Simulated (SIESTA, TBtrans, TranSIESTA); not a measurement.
# Green-function transport: 2 layers of NaF(001) between Mo(100) leads (partly relaxed at zero bias, lead layers held), part 3 of 3

Wanted: T(E) and the current-voltage curve of 2 layers of NaF(001) between Mo(100) leads (partly relaxed at zero bias, lead layers held). The current runs along the third cell vector; the first and last atoms are layers of the leads.

SIESTA 5.4.2, TranSIESTA 5.4.2 and TBtrans 5.4.2; LDA, numerical atomic orbitals (DZP), PseudoDojo norm-conserving files converted to PSML; periodic bulk run (the session's first sound run).

So far. Step 3 (The electrode): SIESTA lists orbital radii in bohr. The longest on the lead's atoms, 7.67 bohr, is 4.06 Å, so two such orbitals overlap up to 8.12 Å; the nearest atoms of layers two apart are 8.21 Å apart. The projectors of the pseudopotentials let the Hamiltonian reach a little farther than the overlap. Step 4 (Self-consistent junction, 0 V): The open region is not held to a fixed charge; it ends 0.0074 electron under neutrality, which is small.

### Step 5. T(E) at 0 V

This step: LDA, numerical atomic orbitals (DZP), PseudoDojo norm-conserving files converted to PSML; open system by non-equilibrium Green functions (TBtrans 5.4.2).

T(E) comes from the Green function of the saved Hamiltonian with both leads attached, energy by energy.

Input file TBT.fdf:

```
TS.Voltage 0 eV
%block TBT.k
  16 0 0 0.0
  0 16 0 0.0
  0 0 1 0.0
%endblock TBT.k
%block TBT.Contour.line
  from -1.02 eV to 1.02 eV
  delta 0.04 eV
  method mid-rule
%endblock TBT.Contour.line
TBT.T.Bulk true
TBT.DOS.Gf true
TBT.T.Eig 0
TBT.Elecs.Eta 0.0001 eV
%include DEV.fdf
```

Launch:

```bash
OMP_NUM_THREADS=1 mpirun -n 4 tbtrans TBT.fdf > main.tbt0.out
```

The log of the run:

```text
[set-up: chosen lines alone; mixer, timer, moment and ruler lines and repeats of a warning are left out throughout]
                           *  WELCOME TO TBtrans  *
reinit: Reading from file TBT.fdf
reinit: System Label: DEV
tbt: Number of transport k-points = 130
tbt: Electronic temperature (reference)             =  300.0000 K
tbt: No applied bias
tbt:           >> Electrodes <<
tbt: >> Left
tbt:   Chemical shift                               =    0.000000 eV
tbt:   Electronic temperature                       =  300.000000 K
tbt:   Electrode self-energy imaginary Eta          =  0.1000E-03 eV
tbt: >> Right
tbt:   Chemical shift                               =    0.000000 eV
tbt:   Electronic temperature                       =  300.000000 K
tbt:   Electrode self-energy imaginary Eta          =  0.1000E-03 eV
ts:              >> TBtrans contour <<
 Left principal cell is perfect!
 Right principal cell is perfect!
Region (8): [A]-device
  [ 5 -- 12 ]
  [ 1 -- 4 ]
  [ 13 -- 16 ]
  [ 8 -- 12 ]
Region (3): [TRI] device region
tbt: [memory] sum of electrode and sparse: 7.887 MB
tbt: Estimated file size of DEV.TBT.nc: 6.964 MB
[...]
Currents (ensure entire Fermi function window):
Left -> Right, V [V] / I [A]:  0.00000     V /  0.00000     A
Left -> Right, V [V] / P [W]:  0.00000     V /  0.00000     W
```

It took 71 s on 4 MPI ranks of Arm Neoverse V2, shared host; peak memory 0.2 GiB.

Numbers from this step:

```
transmission at the Fermi level : 0.01211
open channels of the lead       : 1.679
conductance                     : 0.01235 G₀
conductance per area            : 9.58e12 S/m²
thermopower                     : -19.57 μV/K
```

One spin. Table of transmission by energy, zero at the Fermi level:

| energy (eV) | transmission |
| --- | --- |
| -1.000 | 2.2e-4 |
| -0.960 | 2.2e-4 |
| -0.880 | 7.9e-4 |
| -0.840 | 0.00106 |
| -0.800 | 7.3e-4 |
| -0.720 | 7.9e-4 |
| -0.680 | 0.00199 |
| -0.640 | 0.00754 |
| -0.560 | 0.0239 |
| -0.520 | 0.00638 |
| -0.480 | 0.0192 |
| -0.440 | 0.00415 |
| -0.400 | 0.00145 |
| -0.360 | 7.4e-4 |
| -0.280 | 0.00133 |
| -0.240 | 0.00166 |
| -0.200 | 0.00199 |
| -0.120 | 0.00900 |
| -0.080 | 0.0104 |
| -0.040 | 0.0113 |
| 0.000 | 0.0121 |
| 0.040 | 0.0133 |
| 0.080 | 0.0152 |
| 0.120 | 0.0177 |
| 0.200 | 0.0269 |
| 0.240 | 0.0357 |
| 0.280 | 0.0495 |
| 0.320 | 0.0703 |
| 0.360 | 0.0542 |
| 0.400 | 0.0632 |
| 0.440 | 0.0592 |
| 0.520 | 0.0609 |
| 0.560 | 0.0646 |
| 0.640 | 0.0723 |
| 0.680 | 0.0773 |
| 0.720 | 0.0822 |
| 0.800 | 0.0901 |
| 0.840 | 0.0933 |
| 0.880 | 0.108 |
| 0.960 | 0.0991 |
| 1.000 | 0.0945 |

At the mean Fermi level; k in fractions of b1, b2. Transmission by k, the first 40 of 130 rows:

| k1 | k2 | weight | t |
| --- | --- | --- | --- |
| -0.4375 | 0 | 0.007812 | 5.89e-4 |
| -0.375 | 0 | 0.007812 | 7.10e-4 |
| -0.3125 | 0 | 0.007812 | 5.85e-7 |
| -0.25 | 0 | 0.007812 | 2.94e-7 |
| -0.1875 | 0 | 0.007812 | 9.17e-7 |
| -0.125 | 0 | 0.007812 | 0.2905 |
| -0.0625 | 0 | 0.007812 | 0.1066 |
| 0 | 0 | 0.003906 | 6.14e-6 |
| 0.5 | 0 | 0.003906 | 5.00e-4 |
| -0.4375 | 0.0625 | 0.007812 | 3.90e-4 |
| -0.375 | 0.0625 | 0.007812 | 4.64e-4 |
| -0.3125 | 0.0625 | 0.007812 | 2.16e-6 |
| -0.25 | 0.0625 | 0.007812 | 2.99e-5 |
| -0.1875 | 0.0625 | 0.007812 | 0.002514 |
| -0.125 | 0.0625 | 0.007812 | 0.1158 |
| -0.0625 | 0.0625 | 0.007812 | 0.0932 |
| 0 | 0.0625 | 0.007812 | 0.1066 |
| 0.0625 | 0.0625 | 0.007812 | 0.0932 |
| 0.125 | 0.0625 | 0.007812 | 0.1158 |
| 0.1875 | 0.0625 | 0.007812 | 0.002514 |
| 0.25 | 0.0625 | 0.007812 | 2.99e-5 |
| 0.3125 | 0.0625 | 0.007812 | 2.16e-6 |
| 0.375 | 0.0625 | 0.007812 | 4.64e-4 |
| 0.4375 | 0.0625 | 0.007812 | 3.90e-4 |
| 0.5 | 0.0625 | 0.007812 | 3.09e-4 |
| -0.4375 | 0.125 | 0.007812 | 0.001334 |
| -0.375 | 0.125 | 0.007812 | 4.87e-6 |
| -0.3125 | 0.125 | 0.007812 | 4.81e-11 |
| -0.25 | 0.125 | 0.007812 | 3.04e-4 |
| -0.1875 | 0.125 | 0.007812 | 0.005093 |
| -0.125 | 0.125 | 0.007812 | 0.02117 |
| -0.0625 | 0.125 | 0.007812 | 0.1158 |
| 0 | 0.125 | 0.007812 | 0.2905 |
| 0.0625 | 0.125 | 0.007812 | 0.1158 |
| 0.125 | 0.125 | 0.007812 | 0.02117 |
| 0.1875 | 0.125 | 0.007812 | 0.005093 |
| 0.25 | 0.125 | 0.007812 | 3.04e-4 |
| 0.3125 | 0.125 | 0.007812 | 4.81e-11 |
| 0.375 | 0.125 | 0.007812 | 4.87e-6 |
| 0.4375 | 0.125 | 0.007812 | 0.001334 |

Mulliken DOS an atom, one spin over height of the atomic layer and energy from the Fermi level.

Values in states/eV, 22 rows by 6 columns, each cell a mean:
```
0.57 0.47 0.02 0.02 0.47 0.57
0.52 0.49 0.02 0.02 0.49 0.52
0.45 0.49 0.02 0.02 0.49 0.45
0.37 0.41 0.02 0.02 0.41 0.37
0.34 0.42 0.02 0.02 0.42 0.34
0.32 0.52 0.02 0.02 0.52 0.32
0.29 0.46 0.02 0.02 0.46 0.29
0.22 0.37 0.02 0.02 0.37 0.22
0.19 0.36 0.01 0.01 0.36 0.19
0.18 0.61 0.01 0.01 0.61 0.18
0.20 1.14 0.02 0.02 1.15 0.20
0.18 0.51 0.01 0.01 0.51 0.18
0.19 0.51 0.01 0.01 0.51 0.19
0.22 0.65 0.02 0.02 0.65 0.22
0.22 0.58 0.02 0.02 0.58 0.22
0.34 2.02 0.03 0.03 2.02 0.34
0.45 1.44 0.03 0.03 1.44 0.45
0.38 1.07 0.03 0.03 1.07 0.38
0.33 0.63 0.02 0.02 0.63 0.33
0.34 0.50 0.01 0.01 0.50 0.34
0.34 0.53 0.02 0.02 0.53 0.34
0.33 0.41 0.01 0.01 0.41 0.33
```
Columns: height of the atomic layer (Å) from 7.10 to 17.6 (not evenly spaced); rows upwards: energy from the Fermi level (eV) from -1 to 1.

One spin. The open channels of the lead by energy, zero at the Fermi level:

| energy (eV) | open channels of the lead |
| --- | --- |
| -1.000 | 1.84 |
| -0.960 | 1.80 |
| -0.880 | 1.71 |
| -0.840 | 1.71 |
| -0.800 | 1.74 |
| -0.720 | 1.69 |
| -0.680 | 1.73 |
| -0.640 | 1.73 |
| -0.560 | 1.55 |
| -0.520 | 1.52 |
| -0.440 | 1.54 |
| -0.400 | 1.57 |
| -0.360 | 1.60 |
| -0.280 | 1.57 |
| -0.240 | 1.57 |
| -0.200 | 1.69 |
| -0.120 | 1.73 |
| -0.080 | 1.66 |
| -0.040 | 1.68 |
| 0.000 | 1.68 |
| 0.040 | 1.73 |
| 0.080 | 1.73 |
| 0.120 | 1.73 |
| 0.200 | 1.93 |
| 0.240 | 1.93 |
| 0.280 | 2.02 |
| 0.360 | 2.07 |
| 0.400 | 2.40 |
| 0.440 | 2.38 |
| 0.520 | 2.41 |
| 0.560 | 2.41 |
| 0.640 | 2.43 |
| 0.680 | 2.48 |
| 0.720 | 2.55 |
| 0.800 | 2.62 |
| 0.840 | 2.74 |
| 0.880 | 2.91 |
| 0.960 | 2.88 |
| 1.000 | 2.95 |

One spin; device region. Density of states, device against energy, zero at the Fermi level; read off at these points:

energy (eV), density of states, device (states/eV) and a bar from the least value:
```
   -1.000       1.48 #
   -0.920       1.58 ##
   -0.880       2.08 ####
   -0.800       1.61 ##
   -0.720       1.74 ###
   -0.640       2.71 #######
   -0.600       2.10 ####
   -0.560       4.87 ##################
   -0.520       3.52 ###########
   -0.440       3.05 #########
   -0.400       7.48 ##############################
   -0.360       1.61 ##
   -0.320       1.64 ##
   -0.240       2.19 #####
   -0.160       1.43 #
   -0.120       1.49 ##
   -0.040       1.48 #
    0.000       1.31 #
    0.040       1.27 #
    0.080       5.44 ####################
    0.120       1.44 #
    0.160       1.21 
    0.240       1.16 
    0.320       1.25 
    0.360       1.25 
    0.440       1.70 ###
    0.520       1.64 ##
    0.600       1.59 ##
    0.640       1.57 ##
    0.720       1.68 ##
    0.800       1.97 ####
    0.880       2.05 ####
    0.920       2.11 #####
    1.000       2.18 #####
```

The conductance is 0.0123 G0. The thermopower is negative, since T(E) rises through the Fermi level. By hand: With G0 = 2e²/h = 77.48 µS, G = 0.0123 × 77.48 µS = 0.957 µS, a resistance of 1.05 MΩ a cell. Mott's formula S = −(π²k²T/3e) d ln T/dE has the factor 7.33 µV/K × eV at 300 K; T(−0.05 eV) = 0.01106 and T(+0.05 eV) = 0.01379 give a slope of 2.21 per eV and S ≈ -16.2 µV/K, against -19.6 from the full integral. Per area that is a resistance of 0.104 Ω µm². The largest transmission lies at k = (-0.12, 0.00), 0.29.

### Step 6. Self-consistent junction under bias

This step: LDA, numerical atomic orbitals (DZP), PseudoDojo norm-conserving files converted to PSML; open system by non-equilibrium Green functions (TranSIESTA 5.4.2).

The lower lead's level is set to -0.15 eV and the upper one's to +0.15 eV. The run starts from the density of the voltage before, since a large jump in bias often fails to converge.

Input file DEV.fdf:

```
SystemLabel DEV
NumberOfAtoms 16
NumberOfSpecies 3
%block ChemicalSpeciesLabel
  1 42 Mo
  2 9 F
  3 11 Na
%endblock ChemicalSpeciesLabel
LatticeConstant 1.0 Ang
%block LatticeVectors
  3.160000 0.000000 0.000000
  0.000000 3.160000 0.000000
  0.000000 0.000000 24.730000
%endblock LatticeVectors
AtomicCoordinatesFormat Ang
%block AtomicCoordinatesAndAtomicSpecies
  0.000000 0.000000 0.790000 1
  1.580000 1.580000 2.370000 1
  0.000000 0.000000 3.950000 1
  1.580000 1.580000 5.530000 1
  0.000000 0.000000 7.103751 1
  1.580000 1.580000 8.647920 1
  1.580000 1.580000 11.161189 2
  0.000000 0.000000 11.168132 3
  0.000000 0.000000 13.568813 2
  1.580000 1.580000 13.561860 3
  0.000000 0.000000 16.082081 1
  1.580000 1.580000 17.626253 1
  0.000000 0.000000 19.200000 1
  1.580000 1.580000 20.780000 1
  0.000000 0.000000 22.360000 1
  1.580000 1.580000 23.940000 1
%endblock AtomicCoordinatesAndAtomicSpecies
XC.Functional LDA
XC.Authors PW92
PAO.BasisSize DZP
PAO.EnergyShift 0.01 Ry
PAO.SplitNorm 0.15
Mesh.Cutoff 300 Ry
ElectronicTemperature 300 K
Spin non-polarized
MaxSCFIterations 120
SCF.MustConverge true
SCF.DM.Tolerance 0.002
SCF.H.Tolerance 0.03 eV
TS.SCF.DM.Tolerance 0.0001
TS.SCF.H.Tolerance 3.675e-04 Ry
SCF.Mixer.Method Pulay
SCF.Mixer.Weight 0.05
SCF.Mixer.History 4
WriteMullikenPop 1
%block kgrid.MonkhorstPack
  8 0 0 0.0
  0 8 0 0.0
  0 0 2 0.0
%endblock kgrid.MonkhorstPack
%block TS.Elecs
  Left
  Right
%endblock TS.Elecs
%block TS.Elec.Left
  HS ELEC.TSHS
  DM-init bulk
  chemical-potential Left
  semi-inf-direction -A3
  electrode-position 1
  bulk true
  Eta 0.0001 eV
  Out-of-core true
  tbt.Out-of-core false
%endblock TS.Elec.Left
%block TS.Elec.Right
  HS ELEC.TSHS
  DM-init bulk
  chemical-potential Right
  semi-inf-direction +A3
  electrode-position end -1
  bulk true
  Eta 0.0001 eV
  Out-of-core true
  tbt.Out-of-core false
%endblock TS.Elec.Right
%block TS.ChemPots
  Left
  Right
%endblock TS.ChemPots
%block TS.ChemPot.Left
  mu V/2
  contour.eq
    begin
      C-Left
      T-Left
    end
%endblock TS.ChemPot.Left
%block TS.Contour.C-Left
  part circle
  from -80.0 eV + V/2 to -10 kT + V/2
  points 40
  method g-legendre
%endblock TS.Contour.C-Left
%block TS.Contour.T-Left
  part tail
  from prev to inf
  points 10
  method g-fermi
%endblock TS.Contour.T-Left
%block TS.ChemPot.Right
  mu -V/2
  contour.eq
    begin
      C-Right
      T-Right
    end
%endblock TS.ChemPot.Right
%block TS.Contour.C-Right
  part circle
  from -80.0 eV - V/2 to -10 kT - V/2
  points 40
  method g-legendre
%endblock TS.Contour.C-Right
%block TS.Contour.T-Right
  part tail
  from prev to inf
  points 10
  method g-fermi
%endblock TS.Contour.T-Right
TS.Elecs.Neglect.Principal true
TS.Contours.Eq.Pole 2.5 eV
%block TS.Contours.nEq
  neq
%endblock TS.Contours.nEq
%block TS.Contour.nEq.neq
  part line
  from -|V|/2 - 5 kT to |V|/2 + 5 kT
  delta 0.02 eV
  method mid-rule
%endblock TS.Contour.nEq.neq
Diag.ParallelOverK true
SaveElectrostaticPotential true
DM.UseSaveDM true
SolutionMethod transiesta
TS.Voltage -0.3 eV
TS.SCF.dQ.Converge false
TS.Contours.nEq.Eta 0.005 eV
```

Launch:

```bash
OMP_NUM_THREADS=1 mpirun -n 4 siesta DEV.fdf > main.scf-0.3.out
```

The log of the run:

```text
[set-up: chosen lines alone; mixer, timer, moment and ruler lines and repeats of a warning are left out throughout]
                           *  WELCOME TO SIESTA  *
reinit: Reading from file DEV.fdf
reinit: System Label: DEV
Semicore shell(s) with  8 electrons included in the valence for Mo
Semicore shell(s) with  8 electrons included in the valence for Na
# WARNING: This information might be incomplete!
siesta: System type = bulk
initatomlists: Number of atoms, orbitals, and projectors:     16   272   258
redata: Spin configuration                          = none
redata: Mesh Cutoff                                 =   300.0000 Ry
redata: Max. number of SCF Iter                     =      120
Total number of electrons:   200.000000
siesta: k-grid: Number of k-points = 77
Electrode: Left has very few k-points in the semi-infinite direction, at least 20 is recommended.
ts: Voltage                                         =   -0.3000 Volts
ts: Electronic temperature                          =  300.000000 K
ts: Solution method                                 =    BTD
ts:           >> Electrodes <<
ts: >> Left
ts:   Semi-infinite direction for electrode         = negative wrt. E3
ts:   Chemical shift                                =   -0.150000 eV
ts:   Electronic temperature                        =  300.000000 K
ts:   Bulk H, S in electrode region                 =    T
ts: >> Right
ts:   Semi-infinite direction for electrode         = positive wrt. E3
ts:   Chemical shift                                =    0.150000 eV
ts:   Electronic temperature                        =  300.000000 K
ts:   Bulk H, S in electrode region                 =    T
ts:            >> Residual contour <<
ts:    Number of poles                              =   16
ts:    Number of poles                              =   16
ts:          >> Equilibrium contour <<
ts:         >> non-Equilibrium contour <<
 Left principal cell is perfect!
 Right principal cell is perfect!
Attempting to read DM, EDM from TSDE file... Succeeded...
                     *  WELCOME TO TRANSIESTA  *
InitMesh: MESH = 36 x 36 x 270 = 349920
InitMesh: Mesh cutoff (required, used) =   300.000   329.444 Ry
[...]
transiesta: Charge distribution, target =    200.00000
Total charge                  [Q]  :    199.99245
Device                        [D]  :     86.36938
Left                          [E1] :    54.29402
Left                 / device [C1] :     1.66452
Right                         [E2] :    54.29402
Right                / device [C2] :     1.66454
Other                         [O]  :      1.70598
Excess charge                [dQ]  : -7.54545E-03
ts-q:         D        E1        C1        E2        C2         dQ
ts-q:    87.363    54.294    -1.688    54.294     1.860 -0.217E+01
[...]
iscf     Eharris(eV)        E_KS(eV)     FreeEng(eV)     dDmax    Ef(eV) dHmax(eV)
ts-scf:    1   -32909.173935   -33256.555123   -33256.555123  0.602540 -3.854194 99.027560
ts-q:   145.895    54.294     1.957    54.294  -105.119 -0.470E+02
ts-scf:    2   167221.738132    28599.247110    28599.247110136.365458 -3.854194**********
[... further lines left out ...]
ts-scf:  118  2901681.571567   619315.054568   619315.054568440.002649 -3.854194**********
ts-q:    88.513    54.294     1.700    54.294     1.720  0.223E+01
ts-scf:  119   -33096.736497   -33459.957536   -33459.957536440.022656 -3.854194 22.533389
ts-q:    88.450    54.294     1.716    54.294     1.702  0.216E+01
ts-scf:  120   -33459.956297   -33459.705028   -33459.705028  0.018383 -3.854194 23.342348
SCF_NOT_CONV: SCF did not converge in maximum number of steps (required).
[...]
Stopping Program from Node:    0
```

Elapsed: 18 min, on 4 MPI ranks; peak memory 1 GiB.

The run stopped without converging, so none of its numbers is a property of the system.

Under bias the cycle did not settle; smaller steps in voltage or gentler mixing are the usual cure. The sweep ends here.

### Step 7. Outcome

- conductance, first run: 0.0123 G₀

The zero-bias conductance is 0.0123 G0; for this first case no current-voltage curve was obtained, because fewer than two biased runs ended. The junction passes 0.73 % of what the lead's channels allow. The relaxation did not reach its force limit, so the geometry of all these runs is only partly relaxed. The transverse mesh and the energy step were not refined, so the conductance is not shown to be converged. TranSIESTA warns that the electrodes have fewer than the 20 k-points along the current that it recommends. The barrier is strained to the lead's lattice, with one termination and registry; semilocal functionals give it too small a gap.

[Logs are printed without paths, hosts, clocks, repeated set-up lines and the standing remarks that a program may print on its own settings, such as how far it seeks lower states.]

[Hosts, paths, dates, database ids (printed as entryN), source tags and the programs' standing remarks are cut or masked in the printed files.]

[The hand estimate by Mott's formula is printed only where it lies within 25 % of the full integral.]
